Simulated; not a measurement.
# Stack of 2H-TiI2 under honeycomb AsSb, unshifted in a perpendicular field, part 2 of 2

What dipole does a perpendicular field induce in the stack of 2H-TiI2 under honeycomb AsSb, unshifted, and does the gap follow? A positive field points along +c.

Plane-wave DFT, PBE-D4, built-in PAW (the session's first sound run).

So far, gap, the smaller of path and mesh (eV): step 3 (atoms held, field 0, start network) 0.346; step 5 (field -0.1 V/Å) 0.288; step 6 (field 0.2 V/Å) 0.472; step 7 (field -0.2 V/Å) 0.236; step 8 (field 0.35 V/Å) 0.565.

**10. With spin-orbit coupling**

This step: plane-wave DFT, PBE, fully relativistic PAW with spin-orbit coupling.

Heavy atoms split their bands by spin-orbit coupling, so this run uses fully relativistic files and two-component states.

input.yaml

```yaml
crystal:
  lattice:
    - [3.7593219616, 0.0, 0.0]
    - [-1.8796609808, 3.2556683197, 0.0]
    - [0.0, 0.0, 26.5262004306]
  atoms:
    - { symbol: I, position: [0.3333333333, 0.6666666667, 0.3392871898] }
    - { symbol: Ti, position: [0.0, 0.0, 0.4069447228] }
    - { symbol: I, position: [0.3333333333, 0.6666666667, 0.4744707022] }
    - { symbol: Sb, position: [0.6666666667, 0.3333333333, 0.6026938195] }
    - { symbol: As, position: [0.3333333333, 0.6666666667, 0.6607128102] }
kpoints:
  mp_grid: { grid: [12, 12, 1] }
  band_path:
    path: [[0, 0, 0], [0.5, 0, 0], [0.33333333, 0.33333333, 0], [0, 0, 0]]
    npoints: 16
hamiltonian:
  xc: pbe
  pseudopotentials: { kind: paw_fr }
magnetization:
  noncollinear: true
  spin_orbit: true
scf:
  occupations: { method: fermi_dirac, width: 0.05 }
  convergence: { dr2_threshold: 1.0e-09 }
efield:
  axis: 3
  dipole_correction: true
  ramp_position: 0.97
  ramp_width: 0.06
  amplitude: 0
output:
  write_potential: true
  write_density: true
  volumetric_format: npy
```

Command:

```bash
$ dft run input.yaml --threads 4 --pin off --max-ram 6144MiB --backend cpu --events-out ev --progress --plain --runs-dir out
```

Elapsed: 2.8 min, on 4 threads of Intel Xeon Platinum 8175M at 2.50GHz (Skylake/Cascade Lake), shared host; peak memory 3 GiB.

This step gave:

| Quantity | Value |
| --- | --- |
| energy at zero smearing | -28876.6334 eV |
| dipole along the normal | -0.03326 e·Å |
| gap along the path | 0.2692 eV |
| smallest direct gap along the path | 0.2818 eV |
| step between the vacuum levels | 0.4917 eV |
| ionisation energy, upper face | 4.109 eV |
| electron affinity, upper face | 3.840 eV |
| ionisation energy, lower face | 3.617 eV |
| gap, the smaller of path and mesh | 0.2679 eV |

The electronic bands at the labelled points (eV, zero at the Fermi level of the run, which the smearing sets inside the gap):

```
  point  band 73  band 74  band 75  band 76  band 77  band 78  band 79  band 80
      Γ    -0.84    -0.84    -0.29    -0.29     0.71     0.71     0.78     0.78
halfway    -1.70    -1.65    -0.66    -0.65     0.34     0.38     0.72     0.73
      M    -2.70    -2.70    -0.97    -0.97     0.52     0.52     0.89     0.89
halfway    -2.86    -2.84    -0.56    -0.50     0.71     0.74     0.80     0.82
      K    -3.07    -3.00    -0.19    -0.10     0.18     0.24     0.52     0.54
halfway    -1.74    -1.69    -0.62    -0.59     0.56     0.60     0.82     0.85
      Γ    -0.84    -0.84    -0.29    -0.29     0.71     0.71     0.78     0.78
```

The gap is 0.27 eV, with the valence edge 4.11 eV and the conduction edge 3.84 eV under the upper vacuum level.

**11. With spin-orbit coupling, field 0.1 V/Å**

The same in a field along the normal.

Edit input.yaml of step 10 so:

```diff
@@ -13,5 +13,3 @@
   mp_grid: { grid: [12, 12, 1] }
-  band_path:
-    path: [[0, 0, 0], [0.5, 0, 0], [0.33333333, 0.33333333, 0], [0, 0, 0]]
-    npoints: 16
+  band_path: { path: [[0, 0, 0], [0.12, 0, 0]], npoints: 24 }
 hamiltonian:
@@ -28,5 +26,5 @@
   dipole_correction: true
-  ramp_position: 0.97
-  ramp_width: 0.06
-  amplitude: 0
+  ramp_position: 0.9582
+  ramp_width: 0.0762
+  amplitude: 0.1
 output:
```

Wall time 2.3 min (4 threads); peak memory 3 GiB; 9 min of CPU time.

Numbers from this step:

```yaml
energy_at_zero_smearing: -28876.6338 eV
dipole_along_the_normal: 0.03654 e·Å
gap_along_the_path: 0.9531 eV
smallest_direct_gap_along_the_path: 0.9903 eV
gap_the_smaller_of_path_and_mesh: 0.3290 eV
```

The dipole is 0.0365 e·Å, and the gap 0.329 eV.

**12. Spin splitting near the zone centre**

This step: plane-wave DFT, PBE, fully relativistic PAW with spin-orbit coupling; spin splitting near the zone centre.

Levels that meet at the zone centre are followed outwards; a split that grows in proportion to k gives the Rashba parameter as ΔE/2k.

Numbers from this step:

```yaml
largest_split_over_2k_that_stays_linear_in_k: 0.4992 eV Å
```

Groups of levels that meet at the zone centre and whose split, tested at two k, grows in proportion to k or stays under 1 meV; groups that fail this test are left out. Spin splitting, by row:

```
level at the first point (eV from the Fermi level)  states  split at k = 0.029 1/A (eV)  split over 2k (eV Å)
                                            -2.101       2                            0                     0
                                            -1.789       2                       0.0125                0.2159
                                            -1.099       2                       0.0259                0.4473
                                           -0.3211       2                       0.0063                0.1088
                                            0.8818       2                            0                     0
                                            0.9846       2                      5.00e-4                     0
                                             1.083       2                       0.0289                0.4992
                                             2.486       2                         0.01                0.1727
```

**13. Varying the input: scf.n_extra_bands = 4**

This step: plane-wave DFT, PBE-D4, built-in PAW.

A run with a changed input: it repeats the earlier run at 0.1 V/Å with scf.n_extra_bands to 4.

input.yaml, the sections that differ from step 11:

```yaml
kpoints:
  mp_grid: { grid: [12, 12, 1] }
  band_path:
    path: [[0, 0, 0], [0.5, 0, 0], [0.33333333, 0.33333333, 0], [0, 0, 0]]
    npoints: 16
hamiltonian:
  xc: pbe
  dispersion: d4
scf:
  occupations: { method: fermi_dirac, width: 0.05 }
  convergence: { dr2_threshold: 1.0e-10 }
  n_extra_bands: 4
# crystal, efield, output: as in step 11
# magnetization: removed
```

Run time: 25 s. Hardware: 4 threads; peak memory 0.89 GiB.

Numbers from this step:

```yaml
energy_at_zero_smearing: -28869.5830 eV
dipole_along_the_normal: 0.03667 e·Å
gap_along_the_path: 0.4088 eV
smallest_direct_gap_along_the_path: 0.4308 eV
gap_the_smaller_of_path_and_mesh: 0.4086 eV
```

Electronic bands along the path, in eV, zero at the Fermi level of the run, which the smearing sets inside the gap:

```
  point  band 35  band 36  band 37  band 38  band 39  band 40  band 41  band 42
      Γ    -1.72    -0.97    -0.97    -0.33     0.78     0.78     0.86     0.86
halfway    -3.09    -2.06    -1.68    -0.69     0.39     0.72     0.73     1.00
      M    -3.30    -2.87    -2.76    -1.00     0.57     0.86     0.97     1.37
halfway    -3.70    -3.21    -2.83    -0.56     0.72     0.82     1.10     1.24
      K    -3.63    -3.11    -3.01    -0.18     0.25     0.50     1.04     1.25
halfway    -3.30    -3.13    -1.68    -0.64     0.55     0.81     0.84     1.31
      Γ    -1.72    -0.97    -0.97    -0.33     0.78     0.78     0.86     0.86
```

```
                               quantity  this run  earlier run  difference
          dipole along the normal (e·Å)   0.03667      0.03667      4.1e-6
                gap along the path (eV)    0.4088       0.4088      6.0e-6
smallest direct gap along the path (eV)    0.4308       0.4308      7.0e-6
```

Nothing in the table moves by 0.01 in its unit (for the dipole 0.5 % and 5e-5 e·Å).

**14. Varying the input**

An input spoilt on purpose, to show how the run answers: it repeats the earlier run at 0.1 V/Å with efield.amplitude from 0.1 to 5.0, and scf.max_iter set to 80.

Edit input.yaml of step 13 so:

```diff
@@ -22,3 +22,3 @@
   convergence: { dr2_threshold: 1.0e-10 }
-  n_extra_bands: 4
+  max_iter: 80
 efield:
@@ -28,3 +28,3 @@
   ramp_width: 0.0762
-  amplitude: 0.1
+  amplitude: 5.0
 output:
```

Elapsed: 39 s, on 4 threads; peak memory 0.92 GiB.

```
                     quantity  this run  earlier run  difference
dipole along the normal (e·Å)     3.818      0.03667         3.8
```

The applied field differs between the two, so the dipoles differ in any case.

In so strong a field the program warns of density in the ramp of the sawtooth; these numbers are not the system's.

**15. Outcome**

| Property | Result |
| --- | --- |
| gap without field | 0.346 eV |
| ionisation energy, upper face | 4.16 eV |
| electron affinity, upper face | 3.82 eV |
| step between the vacuum levels | 0.486 eV |
| equivalent conductor thickness, atoms held | 10.3 Å |
| largest split over 2k that stays linear in k at 0.1 V/Å | 0.499 eV Å |

**Reading.** The induced dipole equals that of a perfect conductor 10.32 Å thick, while the outer atoms lie 8.53 Å apart; an out-of-plane ε follows only once a thickness t is chosen, by 1 − 1/ε = 10.32 Å / t. The two faces differ: the vacuum level above lies 0.49 eV higher than the one below. The gap goes from 0.35 eV to 0.56 eV at 0.35 V/Å. With the field reversed the gap is 0.24 eV at -0.2 V/Å. Semilocal functionals give gaps that are too small, and excitons are not included. The field series itself is without spin-orbit coupling.

[Logs are printed without paths, hosts, clocks, repeated set-up lines and the standing remarks that a program may print on its own settings, such as how far it seeks lower states.]

[Hosts, paths, dates, database ids (printed as entryN), source tags and the programs' standing remarks are cut or masked in the printed files.]

[Maps of the electrostatic potential energy from the program leave out the sawtooth potential of an applied field or a dipole correction, so their vacuum need not be flat; planar profiles and work functions include it.]
